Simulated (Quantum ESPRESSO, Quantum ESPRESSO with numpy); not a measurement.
# KMgI3 (invented, perovskite type): deformation potentials from strained cells, part 2 of 2

What does a small strain do to the gap and valleys of KMgI3 (invented, perovskite type)? The cell was relaxed beforehand at this level; its volume lies 0.4 % over that of the starting entry.

Quantum ESPRESSO 7.5; DFT PBE, scalar-relativistic, plane waves, GBRV ultrasoft pseudopotentials.

So far. Step 6 (Ground state of the strained cell: uniform, -1 %): The run ends at a pressure of 0.62 GPa. Step 8 (Ground state of the strained cell: along z, +1 %): The run ends at a pressure of -0.18 GPa.

## 10. Ground state of the strained cell: along z, -1 %

The opposite sign, so that central differences cancel the even orders.

The cell differs from the one that the last finished run ended in (c 5.907 → 5.790 Å).

Contents of scf.in:

```
&CONTROL
  calculation = 'scf'
  prefix      = 'x'
  outdir      = './tmp'
  pseudo_dir  = './pseudo'
  tprnfor     = .true.
  tstress     = .true.
/
&SYSTEM
  ibrav       = 0
  nat         = 5
  ntyp        = 3
  ecutwfc     = 45.0
  ecutrho     = 270.0
  occupations = 'fixed'
  nbnd        = 22
/
&ELECTRONS
  conv_thr         = 1.0d-10
  mixing_beta      = 0.7
  electron_maxstep = 100
/
ATOMIC_SPECIES
 K      39.0983  K.upf
 Mg     24.3050  Mg.upf
 I     126.9045  I.upf
CELL_PARAMETERS angstrom
     5.848614860    0.000000000    0.000000000
     0.000000000    5.848614860    0.000000000
     0.000000000    0.000000000    5.790128711
ATOMIC_POSITIONS crystal
 K      0.000000000   0.000000000   0.000000000
 Mg     0.500000000   0.500000000   0.500000000
 I      0.500000000   0.500000000   0.000000000
 I      0.500000000   0.000000000   0.500000000
 I      0.000000000   0.500000000   0.500000000
K_POINTS automatic
 4 4 4 0 0 0
```

Run with:

```console
> OMP_NUM_THREADS=1 mpirun -n 4 pw.x -nk 4 -in scf.in > scf.out
```

Output:

```text
[banner, memory and clock lines left out]
Program PWSCF v.7.5

     Message from routine setup:
     using ibrav=0 with symmetry is DISCOURAGED, use correct ibrav instead

     G-vector sticks info

     bravais-lattice index     =            0
     lattice parameter (alat)  =      11.0523  a.u.
     unit-cell volume          =    1336.5674 (a.u.)^3
     number of atoms/cell      =            5
     number of atomic types    =            3
     number of electrons       =        40.00
[...]
atom    5 type  3   force =     0.00000000    0.00000000    0.00000000

     Total force =     0.000000     Total SCF correction =     0.000000

     Computing stress (Cartesian axis) and pressure

          total   stress  (Ry/bohr**3)                   (kbar)     P=        2.03
[...]
0.00000000   0.00000861   0.00000000            0.00        1.27        0.00
   0.00000000   0.00000000   0.00002423            0.00        0.00        3.56

     XML data file, charge density, pseudopotentials, collected wavefunctions
[key lines of the parts left out:]
!    total energy              =    -379.68575219 Ry
convergence has been achieved in   9 iterations
```

Run time: 25 s. Hardware: 4 MPI ranks of Arm Neoverse V2, shared host; peak memory 0.2 GiB.

The run ends at a pressure of 0.20 GPa.

## 11. Strained cell: along z, -1 %

Contents of bands.in:

```
&CONTROL
  verbosity = 'high'
  calculation = 'bands'
  prefix      = 'x'
  outdir      = './tmp'
  pseudo_dir  = './pseudo'
/
&SYSTEM
  nbnd = 29
  ibrav       = 0
  nat         = 5
  ntyp        = 3
  ecutwfc     = 45.0
  ecutrho     = 270.0
  occupations = 'fixed'
/
&ELECTRONS
  diago_full_acc = .true.
  diago_thr_init = 1.0d-9
  conv_thr         = 1.0d-10
  mixing_beta      = 0.7
  electron_maxstep = 100
/
ATOMIC_SPECIES
 K      39.0983  K.upf
 Mg     24.3050  Mg.upf
 I     126.9045  I.upf
CELL_PARAMETERS angstrom
     5.848614860    0.000000000    0.000000000
     0.000000000    5.848614860    0.000000000
     0.000000000    0.000000000    5.790128711
ATOMIC_POSITIONS crystal
 K      0.000000000   0.000000000   0.000000000
 Mg     0.500000000   0.500000000   0.500000000
 I      0.500000000   0.500000000   0.000000000
 I      0.500000000   0.000000000   0.500000000
 I      0.000000000   0.500000000   0.500000000
K_POINTS crystal
 2
   0.000000000  0.000000000  0.000000000 1
   0.500000000  0.500000000  0.500000000 1
```

Run with:

```console
> OMP_NUM_THREADS=1 mpirun -n 4 pw.x -nk 4 -in bands.in > bands.out
```

Output:

```text
[banner, memory and clock lines left out]
Program PWSCF v.7.5

     Atomic positions and unit cell read from directory:
     ./tmp/x.save/

     Message from routine setup:
     using ibrav=0 with symmetry is DISCOURAGED, use correct ibrav instead

     Message from routine divide_et_impera:
     suboptimal parallelization: some nodes have no k-points

     G-vector sticks info

     bravais-lattice index     =            0
     lattice parameter (alat)  =      11.0523  a.u.
     unit-cell volume          =    1336.5674 (a.u.)^3
     number of atoms/cell      =            5
[...]
-73.3044 -40.0658 -40.0658 -40.0651 -27.1648 -10.6203 -10.6203 -10.6196
    -9.2709  -8.4702  -8.4614  -0.4102  -0.3914  -0.3914   1.8315   1.8315
     1.8398   2.1604   2.1741   2.1741   3.8698   6.0263   7.7018   7.7247
     7.7672   7.7974   7.7974  10.4204  10.4204

          k = 0.5000 0.5000 0.5051 (  6816 PWs)   bands (ev):

   -73.3044 -40.0658 -40.0658 -40.0650 -27.1647 -10.6229 -10.6229 -10.6226
    -8.7398  -8.7045  -8.7045  -2.1261   0.3328   0.3328   0.3648   1.6726
     1.6736   2.6480   2.6744   2.6744   6.4418   7.0118   7.0118   7.1018
     9.2767   9.2950   9.2950   9.8822  10.1666

     XML data file, pseudopotentials, collected wavefunctions
```

Elapsed: 4.5 s, on 4 MPI ranks; peak memory 0.15 GiB.

From the highest filled level of the list; bands 1 to 20 are filled. Levels at the listed points:

```tsv
k1	k2	k3	band 18 (eV)	band 19 (eV)	band 20 (eV)	band 21 (eV)	band 22 (eV)	band 23 (eV)
0	0	0	-0.5139	-0.5003	-0.5003	1.196	3.352	5.027
0.5	0.5	0.5	-0.0263	0	0	3.767	4.338	4.338
```

## 12. Ground state of the strained cell: shear along [111], +1 %

A shear along [111] gives the trigonal potential and C44.

The cell differs from the one that the last finished run ended in (c 5.790 → 5.849 Å, α 90.0 → 88.8°, β 90.0 → 88.8°, γ 90.0 → 88.8°).

scf.in: that of step 10 with these lines changed.

```diff
@@ -27,5 +27,5 @@
 CELL_PARAMETERS angstrom
-     5.848614860    0.000000000    0.000000000
-     0.000000000    5.848614860    0.000000000
-     0.000000000    0.000000000    5.790128711
+     5.848614860    0.058486149    0.058486149
+     0.058486149    5.848614860    0.058486149
+     0.058486149    0.058486149    5.848614860
 ATOMIC_POSITIONS crystal
```

Run with:

```console
> OMP_NUM_THREADS=1 mpirun -n 4 pw.x -nk 4 -in scf.in > scf.out
```

Output:

```text
[banner, memory and clock lines left out]
Program PWSCF v.7.5

     Message from routine setup:
     using ibrav=0 with symmetry is DISCOURAGED, use correct ibrav instead

     G-vector sticks info

     bravais-lattice index     =            0
     lattice parameter (alat)  =      11.0534  a.u.
     unit-cell volume          =    1349.6658 (a.u.)^3
     number of atoms/cell      =            5
     number of atomic types    =            3
     number of electrons       =        40.00
[...]
atom    5 type  3   force =     0.00000000    0.00000000   -0.00000000

     Total force =     0.000000     Total SCF correction =     0.000000

     Computing stress (Cartesian axis) and pressure

          total   stress  (Ry/bohr**3)                   (kbar)     P=        0.16
[...]
-0.00001329   0.00000110  -0.00001329           -1.95        0.16       -1.95
  -0.00001329  -0.00001329   0.00000110           -1.95       -1.95        0.16

     XML data file, charge density, pseudopotentials, collected wavefunctions
[key lines of the parts left out:]
!    total energy              =    -379.68542714 Ry
convergence has been achieved in   8 iterations
```

Wall time 21 s (4 MPI ranks); peak memory 0.2 GiB; 82 s of CPU time.

The run ends at a pressure of 0.02 GPa.

## 13. Strained cell: shear along [111], +1 %

bands.in: that of step 11 with these lines changed.

```diff
@@ -28,5 +28,5 @@
 CELL_PARAMETERS angstrom
-     5.848614860    0.000000000    0.000000000
-     0.000000000    5.848614860    0.000000000
-     0.000000000    0.000000000    5.790128711
+     5.848614860    0.058486149    0.058486149
+     0.058486149    5.848614860    0.058486149
+     0.058486149    0.058486149    5.848614860
 ATOMIC_POSITIONS crystal
```

Run with:

```console
> OMP_NUM_THREADS=1 mpirun -n 4 pw.x -nk 4 -in bands.in > bands.out
```

Output:

```text
[banner, memory and clock lines left out]
Program PWSCF v.7.5

     Atomic positions and unit cell read from directory:
     ./tmp/x.save/

     Message from routine setup:
     using ibrav=0 with symmetry is DISCOURAGED, use correct ibrav instead

     Message from routine divide_et_impera:
     suboptimal parallelization: some nodes have no k-points

     G-vector sticks info

     bravais-lattice index     =            0
     lattice parameter (alat)  =      11.0534  a.u.
     unit-cell volume          =    1349.6658 (a.u.)^3
     number of atoms/cell      =            5
[...]
-73.4116 -40.1734 -40.1734 -40.1701 -27.2558 -10.7117 -10.7098 -10.7098
    -9.3196  -8.5347  -8.5347  -0.5005  -0.4143  -0.4143   1.7148   1.7148
     1.8350   2.0057   2.1456   2.1456   3.7630   5.9326   7.5980   7.5980
     7.7575   7.7575   7.7609  10.1566  10.4479

          k = 0.4902 0.4902 0.4902 (  6896 PWs)   bands (ev):

   -73.4116 -40.1733 -40.1733 -40.1700 -27.2557 -10.7144 -10.7124 -10.7124
    -8.8172  -8.7596  -8.7596  -2.1610   0.2688   0.3080   0.3080   1.5924
     1.5924   2.5719   2.5915   2.5915   6.3695   6.9001   6.9001   7.0368
     9.1000   9.2579   9.2579   9.7039  10.0907

     XML data file, pseudopotentials, collected wavefunctions
```

Run time: 4.1 s. Hardware: 4 MPI ranks; peak memory 0.15 GiB; 16 s of CPU time.

From the highest filled level of the list; bands 1 to 20 are filled. Levels at the listed points:

```tsv
k1	k2	k3	band 18 (eV)	band 19 (eV)	band 20 (eV)	band 21 (eV)	band 22 (eV)	band 23 (eV)
0	0	0	-0.5859	-0.4459	-0.4459	1.171	3.341	5.006
0.5	0.5	0.5	-0.0196	0	0	3.778	4.309	4.309
```

## 14. Ground state of the strained cell: shear along [111], -1 %

The opposite sign, so that central differences cancel the even orders.

The cell differs from the one that the last finished run ended in (α 88.8 → 91.1°, β 88.8 → 91.1°, γ 88.8 → 91.1°).

scf.in: that of step 12 with these lines changed.

```diff
@@ -27,5 +27,5 @@
 CELL_PARAMETERS angstrom
-     5.848614860    0.058486149    0.058486149
-     0.058486149    5.848614860    0.058486149
-     0.058486149    0.058486149    5.848614860
+     5.848614860   -0.058486149   -0.058486149
+    -0.058486149    5.848614860   -0.058486149
+    -0.058486149   -0.058486149    5.848614860
 ATOMIC_POSITIONS crystal
```

Run with:

```console
> OMP_NUM_THREADS=1 mpirun -n 4 pw.x -nk 4 -in scf.in > scf.out
```

Output:

```text
[banner, memory and clock lines left out]
Program PWSCF v.7.5

     Message from routine setup:
     using ibrav=0 with symmetry is DISCOURAGED, use correct ibrav instead

     G-vector sticks info

     bravais-lattice index     =            0
     lattice parameter (alat)  =      11.0534  a.u.
     unit-cell volume          =    1349.6604 (a.u.)^3
     number of atoms/cell      =            5
     number of atomic types    =            3
     number of electrons       =        40.00
[...]
atom    5 type  3   force =     0.00000000   -0.00000000    0.00000000

     Total force =     0.000000     Total SCF correction =     0.000000

     Computing stress (Cartesian axis) and pressure

          total   stress  (Ry/bohr**3)                   (kbar)     P=        0.16
[...]
0.00001296   0.00000110   0.00001296            1.91        0.16        1.91
   0.00001296   0.00001296   0.00000110            1.91        1.91        0.16

     XML data file, charge density, pseudopotentials, collected wavefunctions
[key lines of the parts left out:]
!    total energy              =    -379.68542550 Ry
convergence has been achieved in   8 iterations
```

It took 20 s on 4 MPI ranks; peak memory 0.2 GiB.

The run ends at a pressure of 0.02 GPa.

## 15. Strained cell: shear along [111], -1 %

bands.in: that of step 13 with these lines changed.

```diff
@@ -28,5 +28,5 @@
 CELL_PARAMETERS angstrom
-     5.848614860    0.058486149    0.058486149
-     0.058486149    5.848614860    0.058486149
-     0.058486149    0.058486149    5.848614860
+     5.848614860   -0.058486149   -0.058486149
+    -0.058486149    5.848614860   -0.058486149
+    -0.058486149   -0.058486149    5.848614860
 ATOMIC_POSITIONS crystal
```

Run with:

```console
> OMP_NUM_THREADS=1 mpirun -n 4 pw.x -nk 4 -in bands.in > bands.out
```

Output:

```text
[banner, memory and clock lines left out]
Program PWSCF v.7.5

     Atomic positions and unit cell read from directory:
     ./tmp/x.save/

     Message from routine setup:
     using ibrav=0 with symmetry is DISCOURAGED, use correct ibrav instead

     Message from routine divide_et_impera:
     suboptimal parallelization: some nodes have no k-points

     G-vector sticks info

     bravais-lattice index     =            0
     lattice parameter (alat)  =      11.0534  a.u.
     unit-cell volume          =    1349.6604 (a.u.)^3
     number of atoms/cell      =            5
[...]
-73.4115 -40.1745 -40.1711 -40.1711 -27.2559 -10.7109 -10.7109 -10.7097
    -9.3195  -8.5347  -8.5347  -0.4712  -0.4712  -0.3866   1.6905   1.7793
     1.7793   2.0705   2.0705   2.1713   3.7629   5.9327   7.6028   7.6028
     7.6971   7.7849   7.7849  10.2488  10.2488

          k = 0.5103 0.5103 0.5103 (  6890 PWs)   bands (ev):

   -73.4116 -40.1744 -40.1711 -40.1711 -27.2557 -10.7136 -10.7136 -10.7122
    -8.7979  -8.7979  -8.7407  -2.1609   0.2808   0.2808   0.3236   1.5922
     1.5922   2.5811   2.5811   2.5928   6.3689   6.8539   6.9919   6.9919
     9.1487   9.1487   9.3204   9.7047  10.0894

     XML data file, pseudopotentials, collected wavefunctions
```

The job ended after 4.2 s (4 MPI ranks; peak memory 0.15 GiB).

From the highest filled level of the list; bands 1 to 20 are filled. Levels at the listed points:

```tsv
k1	k2	k3	band 18 (eV)	band 19 (eV)	band 20 (eV)	band 21 (eV)	band 22 (eV)	band 23 (eV)
0	0	0	-0.5224	-0.5224	-0.4216	1.17	3.34	5.01
0.5	0.5	0.5	-0.0118	-0.0118	0	3.776	4.261	4.399
```

## 16. Deformation potentials

Levels of different cells share no zero. Differences between bands need none; single edges are taken against the potential at the nuclei and a deep semicore band.

This step: DFT PBE, scalar-relativistic, plane waves, GBRV ultrasoft pseudopotentials (Quantum ESPRESSO with numpy post-processing).

This step gave:

- bulk modulus: 19.2 GPa
- conduction volume potential: 0.163 eV, from the deepest semicore band
- valence volume potential: 1.827 eV, from the deepest semicore band
- C11: 33.5 GPa
- C12: 12 GPa
- C44: 9.6 GPa
- effective acoustic potentials: 0.16 eV, electrons, as the scattering model takes them: the volume part, with a shear part where a uniaxial potential or b and d were obtained; below cubic symmetry the r.m.s. over the strain directions that were run, each counted once
- volume deformation potential of the gap: -1.664 eV, dE_gap/dlnV
- pressure coefficient of the gap: 86.8 meV/GPa

Central differences at +-0.01; hydro per unit volume strain; trig: xy = yz = xz; mean over a degenerate set; potential at the nuclei: smooth potential under a Gaussian of 0.2 Å, mean over atoms; neither reference gives absolute potentials. Deformation, by row:

```tsv
strain	band	point	kx (Å⁻¹)	ky (Å⁻¹)	kz (Å⁻¹)	dE/d(strain), from the electrostatic potential at the nuclei (eV)	the same from the deepest semicore band (eV)	lowest branch less the mean (eV)	highest branch less the mean (eV)
hydro	conduction	Γ	0	0	0	-1.89	0.163	-	-
hydro	valence	R	-0.537	-0.537	-0.537	-0.225	1.827	0	0
zz	conduction	Γ	0	0	0	-1.894	0.156	-	-
zz	valence	R	-0.537	-0.537	-0.537	-0.221	1.829	-0.875	1.749
trig	conduction	Γ	0	0	0	0.002	0.001	-	-
trig	valence	R	-0.537	-0.537	-0.537	-0.001	-0.002	-1.047	0.524
```

One per cent more volume, by uniform scaling, moves the gap of 1.19 eV by -17 meV.

## 17. Summary of results

| Property | Result |
| --- | --- |
| bulk modulus | 19.2 GPa |
| conduction volume potential | 0.163 eV, from the deepest semicore band |
| valence volume potential | 1.827 eV, from the deepest semicore band |
| C11 | 33.5 GPa |
| C12 | 12 GPa |
| C44 | 9.6 GPa |
| effective acoustic potentials | 0.16 eV, electrons, as the scattering model takes them: the volume part, with a shear part where a uniaxial potential or b and d were obtained; below cubic symmetry the r.m.s. over the strain directions that were run, each counted once |
| volume deformation potential of the gap | -1.664 eV, dE_gap/dlnV |
| pressure coefficient of the gap | 86.8 meV/GPa |

What this shows: The gap changes by -1.66 eV per unit of uniform volume strain, and by 87 meV per GPa of hydrostatic pressure. Uniform shrinking of the cell opens the gap. Differences between bands need no reference. Shifts of a single edge depend on the reference, and neither one used here is absolute. Spin–orbit coupling is left out, which can shift and split bands of the heavier elements. The structure was built on a prototype and is not known to exist; its stability against other structures was not tested. A zone-centre mode is imaginary: this structure is unstable and would distort.

[Launcher and loader lines and one remark on files are left out of these logs.]

[Logs are printed without paths, hosts, clocks, repeated set-up lines and the standing remarks that a program may print on its own settings, such as how far it seeks lower states.]

[Hosts, paths, dates, database ids (printed as entryN), source tags and the programs' standing remarks are cut or masked in the printed files.]
